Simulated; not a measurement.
# What other settings do to the phonons of BiSb (model cell, started as NiAs type), part 2 of 2

Which inputs matter for the phonons of BiSb (model cell, started as NiAs type), and which break the run?

DFT PBEsol, scalar-relativistic, plane waves, PAW.

So far. Step 2 (Zone-centre response): Before it was imposed, the acoustic sum rule was missed by 8.0e-5 eV/Å². Small misses are needed for a sound result but don't prove that mesh and cutoff are converged. The lowest optical mode is imaginary, 85.1i cm⁻¹, so the energy falls along it. Step 3 (The dispersion): Symmetry leaves 2 wavevectors to solve. The lowest mode among them, the acoustic zeros apart, lies at Γ and is imaginary, 85.1i cm⁻¹, so the energy falls along it.

The structure was built from a prototype and need not be the compound's stable phase.

## (5) Test: a typed displacement of 0.03 Å

The change under test: a typed displacement of 0.03 Å. A short step drowns in force noise and a long one picks up anharmonic terms. Against the base run the input also has finite displacements, to which this key belongs, in place of linear response, in the unit cell.

input.yaml reads:

```yaml
crystal:
  lattice:
    - [4.2838956077, 0.0, 0.0]
    - [-2.1419478039, 3.7099624234, 0.0]
    - [0.0, 0.0, 7.8863378736]
  atoms:
    - { symbol: Sb, position: [0.0, 0.0, 0.0] }
    - { symbol: Sb, position: [0.0, 0.0, 0.5] }
    - { symbol: Bi, position: [0.3333333333, 0.6666666667, 0.25] }
    - { symbol: Bi, position: [0.6666666667, 0.3333333333, 0.75] }
kpoints:
  mp_grid: { grid: [12, 12, 6] }
hamiltonian:
  xc: pbesol
scf:
  occupations: { method: methfessel_paxton, width: 0.15 }
output:
  eigenvalues: true
phonons:
  method: fd
  supercell: [1, 1, 1]
  amplitude: 0.03
```

The run is started by

```sh
$ dft run input.yaml --threads 4 --pin off --max-ram 7168MiB --backend cpu --events-out ev --progress --plain --runs-dir out
```

Numbers of over 12 decimals in the logs are rounded to 6 here.

Output:

```text
Engine: dft, aarch64-unknown-linux-gnu
Pseudopotentials: kind: paw
Pseudopotential: Sb, paw, valence charge 15, recommended cutoff 420 eV (normal), Sb.paw
Pseudopotential: Bi, paw, valence charge 15, recommended cutoff 420 eV (normal), Bi.paw
Functional definition: PBEsol
  exchange = pbesol_x
  correlation = pbesol_c
Crystal: 4 atoms, lattice volume = 125.338 Å³
Basis set: ecut = 420 eV, 2409 PW (Γ), exchange–correlation on 60×60×108 points (8 copies of the dense FFT grid, shifted against one another)
Bands: 36, of which v1, the nominal top of the filled ones, is band 30 counted from 1 (29 counted from 0)
Symmetry: 24 space group operations
k-points: 76 of 864
Non-local potential: Sb, projectors of the file, l = 0: 2, l = 1: 2, l = 2: 2, l = 3: 2
Non-local potential: Bi, projectors of the file, l = 0: 2, l = 1: 2, l = 2: 2, l = 3: 2
PAW form: soft (Blöchl's): semilocal exchange-correlation on the pseudo side does not see the compensation charge
PAW frozen core: Sb, regenerated for the run's functional, and the local potential with it (the file was generated under x = pbe(κ = 0.804, μ = 0.219515), c = pbe(β = 0.066725))
PAW frozen core: Bi, regenerated for the run's functional, and the local potential with it (the file was generated under x = pbe(κ = 0.804, μ = 0.219515), c = pbe(β = 0.066725))
PAW one-centre angular grid: Sb, 590 points (default); XC on 64 Gauss nodes
PAW one-centre angular grid: Bi, 590 points (default); XC on 64 Gauss nodes
Initial density: superposition of atomic densities (neutral atoms: chi_scale 0, normalization atom), corrected by the library's trained network
Initial wavefunctions: pseudopotential atomic-orbital guess
Functional: x = pbesol(κ = 0.804, μ = 0.123457), c = pbesol(β = 0.046)
SCF iter   1: F=—  HF=-37299.818846 eV  |F-HF|=—  |Δ(HF+E_count)|=         —  Δρ=2.14e-3  dr2=4.31e-3  ethr=1.77e-3  ⟨swp⟩=6.5  Hψ=11126  notcnv=0
preconditioner: auto → Kerker (q_TF=auto, 2.413 Å⁻¹)  [metal: Δε(μ)=0.022 eV  Ē_g=7.991 eV  σ=0.150 eV  W_gap=0.12  n_scr=36 (ndim 8)  ℏωp=14.8 eV  f_vac=0.000  D(μ)=2.18/eV (n_scr^D=10)]
SCF iter   2: F=—  HF=-37299.815250 eV  |F-HF|=—  |Δ(HF+E_count)|=   3.60e-3  S|Δr|=    0.00e0  Δρ=1.51e-3  dr2=2.25e-3  ethr=7.19e-6  ⟨swp⟩=2.1  Hψ=5454  notcnv=0
SCF iter   3: F=—  HF=-37299.815199 eV  |F-HF|=—  |Δ(HF+E_count)|=   5.09e-5  S|Δr|=    0.00e0  Δρ=9.07e-4  dr2=5.64e-4  ethr=3.75e-6  ⟨swp⟩=2.0  Hψ=4941  notcnv=0
SCF iter   4: F=—  HF=-37299.814901 eV  |F-HF|=—  |Δ(HF+E_count)|=   2.98e-4  S|Δr|=    0.00e0  Δρ=4.31e-4  dr2=1.39e-4  ethr=9.40e-7  ⟨swp⟩=2.0  Hψ=4544  notcnv=0
SCF iter   5: F=—  HF=-37299.814833 eV  |F-HF|=—  |Δ(HF+E_count)|=   6.78e-5  S|Δr|=    0.00e0  Δρ=7.30e-5  dr2=8.53e-6  ethr=2.32e-7  ⟨swp⟩=2.0  Hψ=4890  notcnv=0
SCF iter   6: F=—  HF=-37299.814842 eV  |F-HF|=—  |Δ(HF+E_count)|=   8.79e-6  S|Δr|=    0.00e0  Δρ=1.72e-5  dr2=5.79e-7  ethr=1.42e-8  ⟨swp⟩=2.0  Hψ=4739  notcnv=0
SCF iter   7: F=—  HF=-37299.814838 eV  |F-HF|=—  |Δ(HF+E_count)|=   4.15e-6  S|Δr|=    0.00e0  Δρ=1.65e-5  dr2=1.96e-7  ethr=9.64e-10  ⟨swp⟩=2.4  Hψ=3861  notcnv=0
SCF iter   8: F=—  HF=-37299.814838 eV  |F-HF|=—  |Δ(HF+E_count)|=   8.56e-8  S|Δr|=    0.00e0  Δρ=2.54e-6  dr2=6.11e-9  ethr=3.27e-10  ⟨swp⟩=2.0  Hψ=4931  notcnv=0
SCF iter   9: F=-37299.814838 eV  HF=-37299.814838 eV  |F-HF|=3.27e-10  |Δ(HF+E_count)|=   1.91e-9  S|Δr|=    0.00e0  Δρ=6.99e-7  dr2=3.83e-10  ethr=1.67e-12  ⟨swp⟩=8.8  Hψ=12184  notcnv=0
SCF 1 converged in 9 iterations: F = -37299.814838 eV  dr2 = 3.83e-10
[...]
Symmetry: 2 space group operations
k-points: 242 of 864 (time reversal used)
[...]
SCF 2 converged in 9 iterations: F = -37299.813819 eV  dr2 = 1.42e-11
k-points: 296 of 864 (time reversal used)
[...]
```

Run time: 1.7 min. Hardware: 4 threads of Arm Neoverse N1, shared host; peak memory 1.2 GiB.

The run was cut off at the time limit after its SCF cycle had converged; no result of it is taken.

The program's message: “Warning: RAYON”

## (6) Test: a typed displacement of 0.01 Å

The change under test: a typed displacement of 0.01 Å. A short step drowns in force noise and a long one picks up anharmonic terms. Against the base run the input also has finite displacements, to which this key belongs, in place of linear response, in the unit cell.

Changes to input.yaml since step 5:

```diff
@@ -21,2 +21,2 @@
   supercell: [1, 1, 1]
-  amplitude: 0.03
+  amplitude: 0.01
```

Output:

```text
Engine: dft, aarch64-unknown-linux-gnu
Pseudopotentials: kind: paw
Pseudopotential: Sb, paw, valence charge 15, recommended cutoff 420 eV (normal), Sb.paw
Pseudopotential: Bi, paw, valence charge 15, recommended cutoff 420 eV (normal), Bi.paw
Functional definition: PBEsol
  exchange = pbesol_x
  correlation = pbesol_c
Crystal: 4 atoms, lattice volume = 125.338 Å³
Basis set: ecut = 420 eV, 2409 PW (Γ), exchange–correlation on 60×60×108 points (8 copies of the dense FFT grid, shifted against one another)
Bands: 36, of which v1, the nominal top of the filled ones, is band 30 counted from 1 (29 counted from 0)
Symmetry: 24 space group operations
k-points: 76 of 864
Non-local potential: Sb, projectors of the file, l = 0: 2, l = 1: 2, l = 2: 2, l = 3: 2
Non-local potential: Bi, projectors of the file, l = 0: 2, l = 1: 2, l = 2: 2, l = 3: 2
PAW form: soft (Blöchl's): semilocal exchange-correlation on the pseudo side does not see the compensation charge
PAW frozen core: Sb, regenerated for the run's functional, and the local potential with it (the file was generated under x = pbe(κ = 0.804, μ = 0.219515), c = pbe(β = 0.066725))
PAW frozen core: Bi, regenerated for the run's functional, and the local potential with it (the file was generated under x = pbe(κ = 0.804, μ = 0.219515), c = pbe(β = 0.066725))
PAW one-centre angular grid: Sb, 590 points (default); XC on 64 Gauss nodes
PAW one-centre angular grid: Bi, 590 points (default); XC on 64 Gauss nodes
Initial density: superposition of atomic densities (neutral atoms: chi_scale 0, normalization atom), corrected by the library's trained network
Initial wavefunctions: pseudopotential atomic-orbital guess
Functional: x = pbesol(κ = 0.804, μ = 0.123457), c = pbesol(β = 0.046)
SCF iter   1: F=—  HF=-37299.818846 eV  |F-HF|=—  |Δ(HF+E_count)|=         —  Δρ=2.14e-3  dr2=4.31e-3  ethr=1.77e-3  ⟨swp⟩=6.5  Hψ=11126  notcnv=0
preconditioner: auto → Kerker (q_TF=auto, 2.413 Å⁻¹)  [metal: Δε(μ)=0.022 eV  Ē_g=7.991 eV  σ=0.150 eV  W_gap=0.12  n_scr=36 (ndim 8)  ℏωp=14.8 eV  f_vac=0.000  D(μ)=2.18/eV (n_scr^D=10)]
SCF iter   2: F=—  HF=-37299.815250 eV  |F-HF|=—  |Δ(HF+E_count)|=   3.60e-3  S|Δr|=    0.00e0  Δρ=1.51e-3  dr2=2.25e-3  ethr=7.19e-6  ⟨swp⟩=2.1  Hψ=5454  notcnv=0
SCF iter   3: F=—  HF=-37299.815199 eV  |F-HF|=—  |Δ(HF+E_count)|=   5.09e-5  S|Δr|=    0.00e0  Δρ=9.07e-4  dr2=5.64e-4  ethr=3.75e-6  ⟨swp⟩=2.0  Hψ=4941  notcnv=0
SCF iter   4: F=—  HF=-37299.814901 eV  |F-HF|=—  |Δ(HF+E_count)|=   2.98e-4  S|Δr|=    0.00e0  Δρ=4.31e-4  dr2=1.39e-4  ethr=9.40e-7  ⟨swp⟩=2.0  Hψ=4544  notcnv=0
SCF iter   5: F=—  HF=-37299.814833 eV  |F-HF|=—  |Δ(HF+E_count)|=   6.78e-5  S|Δr|=    0.00e0  Δρ=7.30e-5  dr2=8.53e-6  ethr=2.32e-7  ⟨swp⟩=2.0  Hψ=4890  notcnv=0
SCF iter   6: F=—  HF=-37299.814842 eV  |F-HF|=—  |Δ(HF+E_count)|=   8.79e-6  S|Δr|=    0.00e0  Δρ=1.72e-5  dr2=5.79e-7  ethr=1.42e-8  ⟨swp⟩=2.0  Hψ=4739  notcnv=0
SCF iter   7: F=—  HF=-37299.814838 eV  |F-HF|=—  |Δ(HF+E_count)|=   4.15e-6  S|Δr|=    0.00e0  Δρ=1.65e-5  dr2=1.96e-7  ethr=9.64e-10  ⟨swp⟩=2.4  Hψ=3861  notcnv=0
SCF iter   8: F=—  HF=-37299.814838 eV  |F-HF|=—  |Δ(HF+E_count)|=   8.56e-8  S|Δr|=    0.00e0  Δρ=2.54e-6  dr2=6.11e-9  ethr=3.27e-10  ⟨swp⟩=2.0  Hψ=4931  notcnv=0
SCF iter   9: F=-37299.814838 eV  HF=-37299.814838 eV  |F-HF|=3.27e-10  |Δ(HF+E_count)|=   1.91e-9  S|Δr|=    0.00e0  Δρ=6.99e-7  dr2=3.83e-10  ethr=1.67e-12  ⟨swp⟩=8.8  Hψ=12184  notcnv=0
SCF 1 converged in 9 iterations: F = -37299.814838 eV  dr2 = 3.83e-10
[...]
Symmetry: 2 space group operations
k-points: 242 of 864 (time reversal used)
[...]
SCF 2 converged in 7 iterations: F = -37299.814725 eV  dr2 = 9.41e-11
k-points: 296 of 864 (time reversal used)
[...]
```

Wall time 1.8 min (4 threads); peak memory 1.2 GiB.

The run was cut off at the time limit after its SCF cycle had converged; no result of it is taken.

The program's message: “Warning: RAYON”

## (7) Outcome

```yaml
highest_optical_mode_at_the_zone_centre_no_lo_to_term_base: 125 cm⁻¹
lowest_optical_zone_centre_mode_base: -85.1 cm⁻¹
```

With a smaller cell the run was stopped at its time limit after 289 s, which says nothing on the setting. With a typed displacement of 0.03 Å the run was stopped at its time limit after 104 s, which says nothing on the setting. With a typed displacement of 0.01 Å the run was stopped at its time limit after 105 s, which says nothing on the setting. The base run itself has imaginary modes: it ran to its end, but the structure is not a minimum. The q mesh is too sparse to interpolate, so only the solved wavevectors are given. With no gap, or one that is small against the smearing, the frequencies hang on the k mesh and the smearing, most of all near Kohn anomalies. Spin-orbit coupling is left out, which can matter for the heavy elements here. The starting cell was built on a prototype and not taken from a measurement, so the phase need not exist. These are harmonic frequencies at zero temperature: anharmonic shifts, linewidths and thermal expansion are left out.

[Logs are printed without paths, hosts, clocks, repeated set-up lines and the standing remarks that a program may print on its own settings, such as how far it seeks lower states.]

[Hosts, paths, dates, database ids (printed as entryN), source tags and the programs' standing remarks are cut or masked in the printed files.]
